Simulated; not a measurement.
# MoSSe/MoSSe (bilayer of trigonal-prismatic sheets): band gap by G0W0 on PBE, part 2 of 2

How far does one-shot GW move the PBE gap of MoSSe/MoSSe (bilayer of trigonal-prismatic sheets)?

PBE, then G0W0 on it, plane waves, PAW. Known limits of the many-body steps: finite bands, screening cutoff and k mesh; no spin-orbit coupling in G0W0.

So far. Step 2 (Bands along the symmetry lines): Over mesh and path the gap is 0.871 eV, from k = Γ to k = (0.167, 0.167, 0.000). The least direct gap found is 1.050 eV, at k = (0.333, 0.333, 0.000). On the 9×9×1 mesh alone the same run gives 0.878 eV, so that mesh misses an edge of PBE: 0.878 − 0.871 = +0.007 eV. The program's warnings for this run: xc potential rough in thin density.

**4. Spin-orbit coupling in PBE**

This run has two-component orbitals with spin-orbit coupling.

This step: DFT, PBE with spin-orbit coupling, plane waves, PAW; PAW set soft_1.

Input file input.yaml:

```yaml
crystal:
  lattice:
    - [3.2141759517, 0.0, 0.0]
    - [-1.6070879759, 2.7835580264, 0.0]
    - [0.0, 0.0, 42.1]
  atoms:
    - { symbol: Mo, position: [0.3333333333, 0.6666666667, 0.4283084347] }
    - { symbol: S, position: [0.6666666667, 0.3333333333, 0.4647256237] }
    - { symbol: Se, position: [0.6666666667, 0.3333333333, 0.3877092541] }
    - { symbol: Mo, position: [0.6666666667, 0.3333333333, 0.5758482621] }
    - { symbol: S, position: [0.3333333333, 0.6666666667, 0.6122907459] }
    - { symbol: Se, position: [0.3333333333, 0.6666666667, 0.5352628189] }
  periodic: [true, true, false]
kpoints:
  mp_grid: { grid: [9, 9, 1] }
  band_path:
    path:
      - [0.0, 0.0, 0.0]
      - [0.5, 0.0, 0.0]
      - [0.3333333333, 0.3333333333, 0.0]
      - [0.1666666667, 0.1666666667, 0.0]
    npoints: 1
hamiltonian:
  xc: pbe
  pseudopotentials: { kind: paw_fr, paw: { folder: soft_1 } }
scf:
  occupations: { method: fermi_dirac, width: 0.02 }
  n_extra_bands: 12
magnetization:
  noncollinear: true
  spin_orbit: true
output:
  eigenvalues: true
  write_density: true
  write_potential: true
  elf: true
  volumetric_format: npy
```

Started as:

```sh
$ dft run input.yaml --threads 4 --pin off --max-ram 17510MiB --backend cpu --events-out ev --progress --plain --runs-dir out
```

Numbers of over 12 decimals in the logs are rounded to 6 here.

Log:

```text
[...]
non-collinear run that drives no moment, with spin-orbit: no starting moment large enough to seed its density (crystal.atoms[].spin), no starting occupations that ask for one, no magnetisation constraint and no magnetic field, so the semilocal B_xc is pinned to zero
Crystal: 6 atoms, lattice volume = 376.662 Å³
Basis set: ecut = 420 eV, 7473 PW (Γ)
Bands: 84, of which v1, the nominal top of the filled ones, is band 72 counted from 1 (71 counted from 0)
Symmetry: 6 space group operations + 6 with time reversal
[...]
k-points: 12 of 81 (time reversal used)
Projection manifold: j_resolved (fully-relativistic pseudo-atomic orbitals)
[...]
SCF iter   1: F=—  HF=-22664.103948 eV  |F-HF|=—  |Δ(HF+E_count)|=         —  Δρ=4.30e-2  dr2=1.09e1  dr2_m=0.00e0 (ungated)  ethr=3.10e-3  |M|=0.00e0 ∫|m|=0.00e0 μB  |m|>n=0.0e0 m-floor=0.0e0 τ_xc=0.0e0  β_m=0.30  ⟨swp⟩=12.3  Hψ=6632  notcnv=0
[...]
spin=Noncollinear: Resta preconditioning applied to the charge; magnetization (m_x, m_y, m_z) channels mix plain (no charge-response kernel on spin).
SCF iter   2: F=—  HF=-22662.062064 eV  |F-HF|=—  |Δ(HF+E_count)|=    2.04e0  Δρ=1.63e-2  dr2=1.52e0  dr2_m=0.00e0 (ungated)  ethr=3.10e-3  |M|=0.00e0 ∫|m|=0.00e0 μB  |m|>n=0.0e0 m-floor=0.0e0 τ_xc=0.0e0  β_m=0.32  ⟨swp⟩=4.0  Hψ=2191  notcnv=0  defer=74
[...]
SCF iter  14: F=-22661.668619 eV  HF=-22661.668619 eV  |F-HF|=5.43e-8  |Δ(HF+E_count)|=   2.09e-8  Δρ=2.79e-6  dr2=7.02e-8  dr2_m=0.00e0 (ungated)  ethr=1.39e-10  |M|=0.00e0 ∫|m|=0.00e0 μB  |m|>n=0.0e0 m-floor=0.0e0 τ_xc=0.0e0  ⟨swp⟩=15.7  Hψ=5480  notcnv=0
SCF 1 converged in 14 iterations: F = -22661.668619 eV  dr2 = 7.02e-8
[...]
SCF converged after 14 iterations
Magnetization: |M| = 0.0000 μB,  M = (+0.0000, +0.0000, +0.0000) μB
Absolute magnetization: 0.0000 μB (∫|m|)
  site 0: m = (+0.0000, +0.0000, +0.0000) μB, |m| = 0.0000 μB  (R = 0.99 Å)
  site 1: m = (+0.0000, +0.0000, +0.0000) μB, |m| = 0.0000 μB  (R = 0.99 Å)
  site 2: m = (+0.0000, +0.0000, +0.0000) μB, |m| = 0.0000 μB  (R = 1.04 Å)
  site 3: m = (+0.0000, +0.0000, +0.0000) μB, |m| = 0.0000 μB  (R = 0.99 Å)
  site 4: m = (+0.0000, +0.0000, +0.0000) μB, |m| = 0.0000 μB  (R = 0.99 Å)
  site 5: m = (+0.0000, +0.0000, +0.0000) μB, |m| = 0.0000 μB  (R = 1.04 Å)
Free energy (F): -22661.668619 eV
[...]
Internal energy: -22661.668619 eV  (E = F + TS)
E sigma→0 (E₀):  -22661.668619 eV
Fermi energy:    -4.705219 eV
[...]
--- Band table (eV; the first three rows and the last of 12) ---
  k-point 0: bands = [... 68 lower, -5.7596, -5.7596, -5.1286, -5.1286, -3.1286, -3.1286, -3.0432, -3.0432, ... 8 higher]
  k-point 1: bands = [... 68 lower, -5.7583, -5.7573, -5.3492, -5.3463, -3.4171, -3.4043, -3.2021, -3.1880, ... 8 higher]
  k-point 2: bands = [... 68 lower, -6.3501, -6.3384, -5.8571, -5.8401, -3.9970, -3.9660, -3.4793, -3.4720, ... 8 higher]
  k-point 11: bands = [... 68 lower, -6.0309, -5.8666, -5.3877, -5.2251, -4.2680, -4.2549, -3.6241, -3.6131, ... 8 higher]
```

The job ended after 51 s (4 threads of Intel Xeon Platinum 8375C at 2.90GHz (Ice Lake), shared host; peak memory 2.6 GiB; 3.3 min of CPU time).

Numbers from this step:

```
gap                             : 0.8547 eV
valence top at                  : Γ
conduction bottom at            : k = (0.167, 0.167, 0.000)
least direct gap                : 0.9571 eV
cell height                     : 42.1 Å
thickness between outer atoms   : 9.455 Å
ionisation potential (top face) : 5.832 eV
electron affinity (top face)    : 4.977 eV
```

Over mesh and listed points the gap is 0.855 eV, from k = Γ to k = (0.167, 0.167, 0.000). The least direct gap found is 0.957 eV, at k = (0.333, 0.333, 0.000). On the 9×9×1 mesh alone the same run gives 0.861 eV, so that mesh misses an edge of PBE+SOC: 0.861 − 0.855 = +0.006 eV. PBE+SOC against PBE: 0.855 − 0.871 = −0.016 eV, with the same mesh, set of files (read in its fully relativistic form for the spin-orbit run) and cutoff, and both edges at the same k points. The spin-orbit run sees mesh and listed points alone, so its gap is an upper bound: the coupling can move an edge off these points, the more so as this crystal has no centre of inversion, and the change over the zone, its sign included where it is small, is not known. The program's warnings for this run: xc potential rough in thin density.

**5. The runs together**

Each gap is the least one over the points named; times are wall times on shared hosts, not benchmarks. A G0W0 time includes the run's own self-consistent start. Runs with listed points see these and the mesh alone, so an edge that moves elsewhere is missed. Rows marked * are further runs, not shown as steps, whose inputs differ from the G0W0 step on the same start in the columns given; solver thresholds can differ too.

```csv
level,mesh,"files, cutoff","bands summed, screening",points,gap (eV),valence top,conduction bottom,least direct gap (eV),time
PBE,9×9×1,"soft_1 PAW, 420 eV",-,mesh and path,0.871,Γ,"(0.167, 0.167, 0.000)",1.050,11 s
PBE+SOC,9×9×1,"soft_1 PAW, 420 eV",-,mesh and listed points,0.855,Γ,"(0.167, 0.167, 0.000)",0.957,51 s
G0W0@PBE*,6×6×1,"soft_1 PAW, 420 eV","260, 41 eV",all 7 irreducible mesh points,1.295,Γ,"(0.167, 0.167, 0.000)",1.642,95 s
G0W0@PBE,6×6×1,"soft_1 PAW, 420 eV","591, 75 eV",all 7 irreducible mesh points,1.341,Γ,"(0.167, 0.167, 0.000)",1.619,9 min
```

**6. Results**

| Item | Value |
| --- | --- |
| PBE gap over mesh and path | 0.871 eV, from k = Γ to k = (0.167, 0.167, 0.000) |
| G0W0@PBE gap over all 7 irreducible mesh points | 1.341 eV, from k = Γ to k = (0.167, 0.167, 0.000) |
| PBE+SOC gap over mesh and listed points | 0.855 eV |
| GW settings | 6×6×1 mesh, 555 empty bands, screening to 75 eV, PAW set soft_1 files |
| known limits | finite bands, screening cutoff and k mesh; no spin-orbit coupling in G0W0 |

**Reading.** Over all 7 irreducible mesh points the G0W0 gap is 1.341 eV, from k = Γ to k = (0.167, 0.167, 0.000). The PBE gap of this run on the mesh is 0.874 eV. The two states that bound the G0W0 gap lie that far apart at the start, so the correction of the gap is 1.341 − 0.874 = +0.467 eV. The valence state moves by −5.081 − (−5.139) = +0.058 eV and the conduction state by −3.740 − (−4.265) = +0.525 eV, on the run's own scale; with 260 bands the edge states move by +0.394 and +0.815 eV, so the split between the edges depends on the bands and cutoff. Both edges that PBE shows over mesh and path lie at k points where levels were corrected. Levels at other points were not corrected, so a lower G0W0 gap elsewhere in the zone is not ruled out. From 260 bands and 41 eV to 591 bands and 75 eV the gap moves by 1.341 − 1.295 = +0.046 eV; bands and screening cutoff rise together, so their parts are not told apart. Two runs can't test a law of convergence, so the limit is not known. PBE+SOC against PBE: 0.855 − 0.871 = −0.016 eV, with the same mesh, set of files (read in its fully relativistic form for the spin-orbit run) and cutoff, and both edges at the same k points. The spin-orbit run sees mesh and listed points alone, so its gap is an upper bound: the coupling can move an edge off these points, the more so as this crystal has no centre of inversion, and the change over the zone, its sign included where it is small, is not known. What spin-orbit coupling does to the G0W0 levels was not computed, so no sum with the G0W0 gap is formed. For the G0W0 step: the program's warnings for this run: eigensolver not converged; metallic iterate. For the further run with 260 bands on the 6×6×1 mesh, the program warns: metallic iterate. The G0W0 runs are scalar-relativistic. No pair of G0W0 runs that differ in the mesh alone is shown (6×6×1 is a supercell whose nearest images lie 19 Å apart), so the error from the mesh is not known here. G0W0 is shown with one set of atomic data (soft_1 PAW), so the error from the files is not known here.

[Paths, hosts, dates, memory and timing lines, banners, echoed tables and standing remarks are left out of the program output.]

[Logs are printed without paths, hosts, clocks, repeated set-up lines and the standing remarks that a program may print on its own settings, such as how far it seeks lower states.]

[Runs of the session that timed out or met a known fault of the program may be left out.]

[Cells called generated may have been cut or substituted from an entry of the Crystallography Open Database or the Materials Project.]

[Hosts, paths, dates, database ids (printed as entryN), source tags and the programs' standing remarks are cut or masked in the printed files.]
